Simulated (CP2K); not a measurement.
**Core excitations of acetone**

Aim: the absorption lines of gas-phase acetone (C K edge), atom by atom, and how they depend on functional, basis and the core-level correction.

Method: linear-response TDDFT with core-valence separation, all-electron GAPW, in CP2K 2026.2.

## 1. Starting point

Bond lengths: C1–C2 1.505 Å, C2–C3 1.505 Å, C2–O4 1.230 Å, C1–H5 1.093 Å, C1–H6 1.093 Å, C1–H7 1.093 Å, C3–H8 1.094 Å, C3–H9 1.093 Å, C3–H10 1.093 Å. Angles: C1–C2–C3 116.7°, C1–C2–O4 121.6°, C3–C2–O4 121.6°, C2–C1–H5 109.6°, C2–C1–H6 109.6°, C2–C1–H7 109.7°, H5–C1–H6 110.2°, H5–C1–H7 108.9°, H6–C1–H7 108.9°, C2–C3–H8 109.7°, C2–C3–H9 109.6°, C2–C3–H10 109.6°, H8–C3–H9 108.9°, H8–C3–H10 108.9°.

## 2. Geometry

The start structure is a rough guess, built from the bonding pattern.

run.inp reads:

```
&GLOBAL
  PROJECT mol
  RUN_TYPE GEO_OPT
  PRINT_LEVEL LOW
  PREFERRED_DIAG_LIBRARY SCALAPACK
&END GLOBAL
&MOTION
  &GEO_OPT
    OPTIMIZER BFGS
    MAX_ITER 60
    MAX_FORCE 6.0E-4
    MAX_DR 6.0E-3
    RMS_DR 3.0E-3
  &END GEO_OPT
&END MOTION
&FORCE_EVAL
  &DFT
    BASIS_SET_FILE_NAME BASIS_MOLOPT_UZH
    POTENTIAL_FILE_NAME POTENTIAL_UZH
    CHARGE 0
    &MGRID
      CUTOFF 320
      REL_CUTOFF 40
    &END MGRID
    &SCF
      EPS_SCF 1.0E-6
      MAX_SCF 60
    &END SCF
    &XC
      &XC_FUNCTIONAL PBE
      &END XC_FUNCTIONAL
    &END XC
  &END DFT
  &SUBSYS
    &CELL
      ABC 12 12 12
      PERIODIC XYZ
    &END CELL
    &TOPOLOGY
      &CENTER_COORDINATES
      &END CENTER_COORDINATES
    &END TOPOLOGY
    &COORD
      C    -1.262900   -0.110300   -0.250300
      C    -0.040200    0.000700    0.619900
      C     1.284600    0.109900   -0.085200
      O    -0.119900    0.002100    1.847400
      H    -1.191500   -1.007900   -0.869400
      H    -1.345100    0.778000   -0.881400
      H    -2.156100   -0.182900    0.376300
      H     2.089500    0.184000    0.651400
      H     1.447600   -0.779800   -0.698400
      H     1.294100    1.006100   -0.710400
    &END COORD
    &KIND C
      BASIS_SET TZV2P-MOLOPT-PBE-GTH-q4
      POTENTIAL GTH-PBE-q4
    &END KIND
    &KIND O
      BASIS_SET TZV2P-MOLOPT-PBE-GTH-q6
      POTENTIAL GTH-PBE-q6
    &END KIND
    &KIND H
      BASIS_SET TZV2P-MOLOPT-PBE-GTH-q1
      POTENTIAL GTH-PBE-q1
    &END KIND
  &END SUBSYS
&END FORCE_EVAL
```

The run is started by

```sh
> OMP_NUM_THREADS=4 cp2k.psmp -i run.inp -o run.out
```

Numbers of over 12 decimals in the logs are rounded to 6 here.

The log of the run:

```text
 [... set-up and first SCF ...]
    14 DIIS/Diag.  0.63E-06    1.0     0.00000039       -36.6593971574 -4.82E-12
  *** SCF run converged in    14 steps ***
  Electronic density on regular grids:        -24.0000000111       -0.0000000111
  Core density on regular grids:               23.9999999985       -0.0000000015
  Total charge density on r-space grids:       -0.0000000127
  Total charge density g-space grids:          -0.0000000127
  Overlap energy of the core charge distribution:               2.07944e-06
[...]
Total charge density on r-space grids:        0.0000000337
  Total charge density g-space grids:           0.0000000337
  Overlap energy of the core charge distribution:               1.85443e-06
  Self energy of the core charge distribution:                -89.974636
  Core Hamiltonian energy:                                     27.311928
  Hartree energy:                                              36.853010
  Exchange-correlation energy:                                -10.851048
  Total energy:                                               -36.660744
 ENERGY| Total FORCE_EVAL ( QS ) energy [hartree]            -36.660744
```

Wall time 3.8 min (4 threads of Arm Neoverse V1, shared host); peak memory 1.1 GiB; 8.5 min of CPU time.

The optimisation converged. Bond lengths (Å): C1–C2 1.517, C2–C3 1.517, C2–O4 1.227, C–H 1.094 to 1.101.

## 3. C K edge, PBEh(45%), aug-cc-pVDZ

One atom of each bonding pattern is excited: C1 (bonded to C and 3 H), counted 2 times and C2 (bonded to 2 C and O).

run.inp reads:

```
&GLOBAL
  PROJECT mol
  RUN_TYPE ENERGY
  PRINT_LEVEL LOW
  PREFERRED_DIAG_LIBRARY SCALAPACK
&END GLOBAL
&FORCE_EVAL
  &DFT
    BASIS_SET_FILE_NAME EMSL_BASIS_SETS
    POTENTIAL_FILE_NAME POTENTIAL
    AUTO_BASIS RI_XAS MEDIUM
    CHARGE 0
    &MGRID
      CUTOFF 300
      REL_CUTOFF 50
      NGRIDS 5
    &END MGRID
    &QS
      METHOD GAPW
    &END QS
    &POISSON
      PERIODIC NONE
      PSOLVER WAVELET
    &END POISSON
    &SCF
      SCF_GUESS ATOMIC
      EPS_SCF 1.0E-07
      MAX_SCF 60
    &END SCF
    &XC
      &XC_FUNCTIONAL
        &HYB_GGA_XC_PBEH
          _BETA 0.45
        &END HYB_GGA_XC_PBEH
      &END XC_FUNCTIONAL
      &HF
        FRACTION 0.45
        &MEMORY
          MAX_MEMORY 6000
        &END MEMORY
      &END HF
    &END XC
    &XAS_TDP
      &DONOR_STATES
        DEFINE_EXCITED BY_INDEX
        ATOM_LIST 1 2
        STATE_TYPES 1s 1s
        N_SEARCH 4
        LOCALIZE
      &END DONOR_STATES
      TAMM_DANCOFF T
      N_EXCITED 30
      GRID C 150 200
      &KERNEL
        RI_REGION 3
        &XC_FUNCTIONAL
          &HYB_GGA_XC_PBEH
            _BETA 0.45
          &END HYB_GGA_XC_PBEH
        &END XC_FUNCTIONAL
        &EXACT_EXCHANGE
          FRACTION 0.45
        &END EXACT_EXCHANGE
      &END KERNEL
    &END XAS_TDP
    &LOCALIZE
    &END LOCALIZE
  &END DFT
  &SUBSYS
    &CELL
      ABC 13 13 13
      PERIODIC NONE
    &END CELL
    &TOPOLOGY
      &CENTER_COORDINATES
      &END CENTER_COORDINATES
    &END TOPOLOGY
    &COORD
      C    -1.275585   -0.119959   -0.218881
      C    -0.032629    0.009320    0.640390
      C     1.293185    0.110548   -0.088982
      O    -0.098407    0.036955    1.865096
      H    -1.205507   -1.004526   -0.869579
      H    -1.366363    0.751190   -0.885675
      H    -2.166478   -0.194024    0.412704
      H     2.114506    0.186687    0.630384
      H     1.443026   -0.766951   -0.735881
      H     1.294252    0.990758   -0.749576
    &END COORD
    &KIND C
      BASIS_SET aug-cc-pVDZ
      POTENTIAL ALL
    &END KIND
    &KIND O
      BASIS_SET aug-cc-pVDZ
      POTENTIAL ALL
    &END KIND
    &KIND H
      BASIS_SET aug-cc-pVDZ
      POTENTIAL ALL
    &END KIND
  &END SUBSYS
&END FORCE_EVAL
```

The log of the run:

```text
[banner, memory and clock lines left out]
 [... set-up lines ...]
 [... banner ...]
 TOTAL NUMBERS AND MAXIMUM NUMBERS
  Total number of            - Atomic kinds:                                   3
                             - Atoms:                                         10
                             - Shell sets:                                    62
                             - Shells:                                        66
                             - Primitive Cartesian functions:                110
                             - Cartesian basis functions:                    154
                             - Spherical basis functions:                    146
  Maximum angular momentum of the orbital basis functions:                     2
 SCF PARAMETERS         Density guess:                                    ATOMIC
                        max_scf:                                              60
                        max_scf_history:                                       0
                        max_diis:                                              4
                        eps_scf:                                        1.00E-07
                        eps_scf_history:                                0.00E+00
                        eps_diis:                                       1.00E-01
                        eps_eigval:                                     1.00E-05
                        level_shift [a.u.]:                             0.000000
                        Mixing method:                           DIRECT_P_MIXING
                        No outer SCF
 Extrapolation method: initial_guess
 Number of electrons:                                                         32
 Number of occupied orbitals:                                                 16
 Number of molecular orbitals:                                                16
 Number of orbital functions:                                                146
 Number of independent orbital functions:                                    146
 SCF WAVEFUNCTION OPTIMIZATION
  Step     Update method      Time    Convergence         Total energy    Change
     1 P_Mix/Diag. 0.40E+00    6.5     0.42731819      -193.7784105844 -1.94E+02
     2 P_Mix/Diag. 0.40E+00    1.9     0.26431369      -193.3065220970  4.72E-01
     3 P_Mix/Diag. 0.40E+00    1.9     0.17189760      -193.1148526000  1.92E-01
     4 P_Mix/Diag. 0.40E+00    1.9     0.11604446      -193.0355927589  7.93E-02
     5 P_Mix/Diag. 0.40E+00    2.0     0.07717450      -193.0013666456  3.42E-02
     6 DIIS/Diag.  0.49E-02    1.9     0.05910204      -192.9857757842  1.56E-02
     7 DIIS/Diag.  0.16E-02    1.8     0.00071272      -192.9697654979  1.60E-02
     8 DIIS/Diag.  0.12E-02    1.8     0.00208739      -192.9697677705 -2.27E-06
     9 DIIS/Diag.  0.12E-02    1.7     0.00090673      -192.9697689681 -1.20E-06
    10 DIIS/Diag.  0.23E-03    1.8     0.00017187      -192.9697696933 -7.25E-07
    11 DIIS/Diag.  0.31E-04    1.8     0.00001443      -192.9697697291 -3.58E-08
    12 DIIS/Diag.  0.59E-05    1.8     0.00000443      -192.9697697299 -8.10E-10
    13 DIIS/Diag.  0.18E-05    1.8     0.00000132      -192.9697697300 -5.37E-11
    14 DIIS/Diag.  0.13E-05    1.8     0.00000071      -192.9697697300 -3.24E-12
    15 DIIS/Diag.  0.13E-05    1.9     0.00000040      -192.9697697300 -6.82E-13
    16 DIIS/Diag.  0.31E-06    2.0     0.00000015      -192.9697697300 -2.84E-14
    17 DIIS/Diag.  0.91E-07    2.0     0.00000002      -192.9697697300  1.71E-13
  *** SCF run converged in    17 steps ***
  Electronic density on regular grids:        -24.5307060923        7.4692939077
  Core density on regular grids:               32.0000000000       -0.0000000000
  Hard and soft densities (Lebedev):         -158.8475541725     -151.3782599179
  Total Rho_soft + Rho1_hard - Rho1_soft      -32.0000003469
  Total charge density (r-space):              -0.0000003469
  Total Rho_soft + Rho0_soft (g-space):        -0.0000004062
  Overlap energy of the core charge distribution:               5.62923e-06
  Self energy of the core charge distribution:               -168.711204
  Core Hamiltonian energy:                                    -25.618237
  Hartree energy:                                              60.177635
  Exchange-correlation energy:                                 -6.602056
  Hartree-Fock Exchange energy:                               -11.637062
  GAPW| Exc from hard and soft atomic rho1:                    -8.614140
  GAPW| local Eh = 1 center integrals:                        -31.964711
  Total energy:                                              -192.969770
  !===========================================================================!
  !                              XAS TDP                                      !
  !    Starting TDDFPT driven X-rays absorption spectroscopy calculations     !
  !===========================================================================!
  # Create and initialize the XAS_TDP environment
 LOCALIZE| The spread relative to a set of orbitals is computed
 LOCALIZE| Orbitals to be localized: Those with index between          1 and        4
 LOCALIZE| Spread defined by the Berry phase operator
 LOCALIZE| Optimal unitary transformation generated by Jacobi algorithm
  XAS_TDP| Reference calculation: Restricted Closed-Shell Kohn-Sham
  XAS_TDP| Tamm-Dancoff Approximation (TDA): On
  XAS_TDP| Transition Dipole Representation: VELOCITY
  XAS_TDP| EPS_PGF_XAS: 1.0E-05 (= EPS_PGF_ORB)
  XAS_TDP| EPS_FILTER: 1.0E-10
  XAS_TDP| Radial Grid(s) Info: Kind,  na,  nr
                                   C, 150, 200
  XAS_TDP| RI Region's Radius:  3.00 Ang
  XAS_TDP| XC Kernel Functional(s) used for the kernel:
 [... set-up lines ...]
  XAS_TDP| Exact Exchange Kernel: Yes
  EXACT_EXCHANGE| Scale: 0.450
  EXACT_EXCHANGE| Potential : Coulomb
  EXACT_EXCHANGE| EPS_SCREENING: 1.0E-08
  XAS_TDP| Overlap matrix occupation:  1.00
  # Localizing core orbitals for better identification
    Spread Functional     sum_in -w_i ln(|z_in|^2)    sum_in w_i(1-|z_in|^2)
                          sum_in w_i(1-|z_in|^2)/n
    Initial Spread (Berry) :                 0.7759151369        0.7717579410
                                             0.1929394853
    Localization by iterative Jacobi rotation
    Localization  for spin   1 converged in      2 iterations
    Spread Functional     sum_in -w_i ln(|z_in|^2)    sum_in w_i(1-|z_in|^2)
                          sum_in w_i(1-|z_in|^2)/n
    Total Spread (Berry) :                   0.3487499633        0.3484021818
                                             0.0871005454
  # Diagonalize localized MOs wrt the KS matrix in the subspace of each excited
    atom for better donor state identification.
  # Assign the relevant subset of the    4  lowest energy MOs to excited atoms
                    Associated    Associated        Distance to   MO spread (Ang^2)
  Spin  MO index    atom index     atom kind    MO center (Ang)   -w_i ln(|z_ij|^2)
     1         2             2             C          9.114E-05           2.754E-02
     1         4             1             C          2.084E-05           2.757E-02
  # Integrating the xc kernel on the atomic grids ...
      Excited atom, natoms in RI_REGION:
                 1                    9
                 2                   10
  # Computing the RI 3-center Coulomb integrals ...
  # Computing the RI 3-center Exchange integrals for batch    1(/   1) of 2 atoms of kind: C
  # Start of calculations for donor state of type 1s for atom   1 of kind C
    The following localized MO(s) have been associated with the donor state(s)
    based on the overlap with the components of a minimal STO basis:
                                             Spin   MO index     overlap(sum)
                                                1          4          0.99079
    The next best overlap for spin 1 is 0.00000 for MO with index    1
    Mulliken population analysis retricted to the associated MO(s) yields:
                                                  Spin  MO index     charge
                                                     1         4      0.990
    Calculations done:
    First singlet XAS excitation energy (eV):                282.935041
  # Start of calculations for donor state of type 1s for atom   2 of kind C
    The following localized MO(s) have been associated with the donor state(s)
    based on the overlap with the components of a minimal STO basis:
                                             Spin   MO index     overlap(sum)
                                                1          2          0.99186
    The next best overlap for spin 1 is 0.00000 for MO with index    1
    Mulliken population analysis retricted to the associated MO(s) yields:
                                                  Spin  MO index     charge
                                                     1         2      0.992
    Calculations done:
    First singlet XAS excitation energy (eV):                281.968052
  !===========================================================================!
  !     End of TDDFPT driven X-rays absorption spectroscopy calculations      !
  !===========================================================================!
 ENERGY| Total FORCE_EVAL ( QS ) energy [hartree]           -192.969770
```

The job ended after 47 s (4 threads; peak memory 1.7 GiB).

146 basis functions. The leading line of an atom is its first one with 35 % of the strongest within 2.5 eV of its lowest line over the strength cut. The first lines with a strength over 0.0015, states within 0.01 eV together:

```csv
atom,energy (eV),states,"strength, one atom"
"C1 (bonded to C and 3 H), 2 alike",283.80,1,0.0065
,284.79,1,0.0218
,284.85,1,0.0183
,285.29,1,0.0049
,285.63,1,0.0037
,285.98,1,0.0064
,286.12,1,0.0051
C2 (bonded to 2 C and O),281.97,1,0.0721
,287.77,1,0.0028
,288.14,1,0.0035
,288.17,1,0.0030
,288.57,1,0.0058
,289.26,1,0.0037
,289.83,1,0.0148
```

On this uncorrected scale the thresholds (GW2X ionisation energy less its shift, from the run below) lie at C1 286.1 and C2 288.6 eV; lines above them are discretised continuum.

Broadened with Gaussians of full width 0.5 eV, alike atoms added (oscillator strength per eV; rows of zeros left out):

```
E (eV)    sum     C1     C2
281.50  0.012  0.000  0.012
281.75  0.080  0.000  0.080
282.00  0.133  0.000  0.133
282.25  0.056  0.000  0.056
282.50  0.006  0.000  0.006
282.75  0.002  0.001  0.000
283.00  0.002  0.002  0.000
283.25  0.002  0.002  0.000
283.50  0.009  0.009  0.000
283.75  0.024  0.024  0.000
284.00  0.016  0.016  0.000
284.25  0.007  0.007  0.000
284.50  0.051  0.051  0.000
284.75  0.142  0.142  0.000
285.00  0.111  0.111  0.000
285.25  0.041  0.041  0.000
285.50  0.026  0.026  0.000
285.75  0.032  0.032  0.000
286.00  0.044  0.044  0.000
286.25  0.036  0.036  0.000
286.50  0.033  0.033  0.000
286.75  0.039  0.039  0.000
287.00  0.063  0.063  0.000
287.25  0.092  0.091  0.000
287.50  0.067  0.064  0.003
287.75  0.046  0.039  0.007
288.00  0.055  0.042  0.013
288.25  0.060  0.045  0.015
288.50  0.050  0.036  0.014
288.75  0.031  0.022  0.009
289.00  0.036  0.029  0.007
289.25  0.030  0.021  0.009
289.50  0.022  0.009  0.013
289.75  0.046  0.019  0.027
290.00  0.045  0.021  0.024
290.25  0.034  0.014  0.020
290.50  0.031  0.010  0.021
290.75  0.013  0.003  0.011
291.00  0.015  0.002  0.013
291.25  0.028  0.008  0.020
291.50  0.033  0.018  0.014
291.75  0.032  0.028  0.004
292.00  0.032  0.024  0.008
292.25  0.066  0.023  0.042
292.50  0.096  0.034  0.061
```

## 4. GW2X correction, C K edge

Changed: GW2X switched on. The orbitals of the earlier run with this functional and basis are copied in, so most of the SCF is skipped.

Edit run.inp of step 3 so:

```diff
@@ -25,3 +25,3 @@
     &SCF
-      SCF_GUESS ATOMIC
+      SCF_GUESS RESTART
       EPS_SCF 1.0E-07
@@ -64,2 +64,4 @@
       &END KERNEL
+      &GW2X
+      &END GW2X
     &END XAS_TDP
```

The log of the run:

```text
 [... SCF ...]
 Total energy:                                              -192.969770
 [...]
  # Start of calculations for donor state of type 1s for atom   1 of kind C
    The following localized MO(s) have been associated with the donor state(s)
    based on the overlap with the components of a minimal STO basis:
                                             Spin   MO index     overlap(sum)
                                                1          4          0.99079
    The next best overlap for spin 1 is 0.00000 for MO with index    1
    Mulliken population analysis retricted to the associated MO(s) yields:
                                                  Spin  MO index     charge
                                                     1         4      0.990
    - GW2X correction for donor MO with spin  1 and MO index    4:
                             iteration                convergence (eV)
                                     1                       11.320634
                                     2                        1.303228
                                     3                        0.008447
      Final GW2X shift for this donor MO (eV):   6.461489
    Calculations done:
    First singlet XAS excitation energy (eV):                289.396529
    Ionization potentials for XPS (GW2X):                    292.557269
  # Start of calculations for donor state of type 1s for atom   2 of kind C
    The following localized MO(s) have been associated with the donor state(s)
    based on the overlap with the components of a minimal STO basis:
                                             Spin   MO index     overlap(sum)
                                                1          2          0.99186
    The next best overlap for spin 1 is 0.00000 for MO with index    1
    Mulliken population analysis retricted to the associated MO(s) yields:
                                                  Spin  MO index     charge
                                                     1         2      0.992
    - GW2X correction for donor MO with spin  1 and MO index    2:
                             iteration                convergence (eV)
                                     1                       11.152496
                                     2                        1.260003
                                     3                        0.007825
      Final GW2X shift for this donor MO (eV):   6.680073
    Calculations done:
    First singlet XAS excitation energy (eV):                288.648125
    Ionization potentials for XPS (GW2X):                    295.306757
  !===========================================================================!
  !     End of TDDFPT driven X-rays absorption spectroscopy calculations      !
  !===========================================================================!
 ENERGY| Total FORCE_EVAL ( QS ) energy [hartree]           -191.976649
```

Run time: 15 s. Hardware: 4 threads; peak memory 1.7 GiB.

The closing ENERGY line (-191.977 Ha) differs from the SCF total energy (-192.970 Ha); it is printed after the GW2X step and isn't used here.

Against PBEh(45%) in aug-cc-pVDZ, the leading lines move by +6.46 eV (C1, to 291.25) and +6.68 eV (C2, to 288.65).

| atom | GW2X shift (eV) | core ionisation energy (eV) | leading line (eV) | term value (eV) |
| --- | --- | --- | --- | --- |
| C1 | 6.46 | 292.56 | 291.25 | 1.31 |
| C2 | 6.68 | 295.31 | 288.65 | 6.66 |

(Continued in part 2 of 2.)

[Banner, clock and machine lines of the logs are left out without a mark of their own.]

[Logs are printed without paths, hosts, clocks, repeated set-up lines and the standing remarks that a program may print on its own settings, such as how far it seeks lower states.]

[Hosts, paths, dates, database ids (printed as entryN), source tags and the programs' standing remarks are cut or masked in the printed files.]
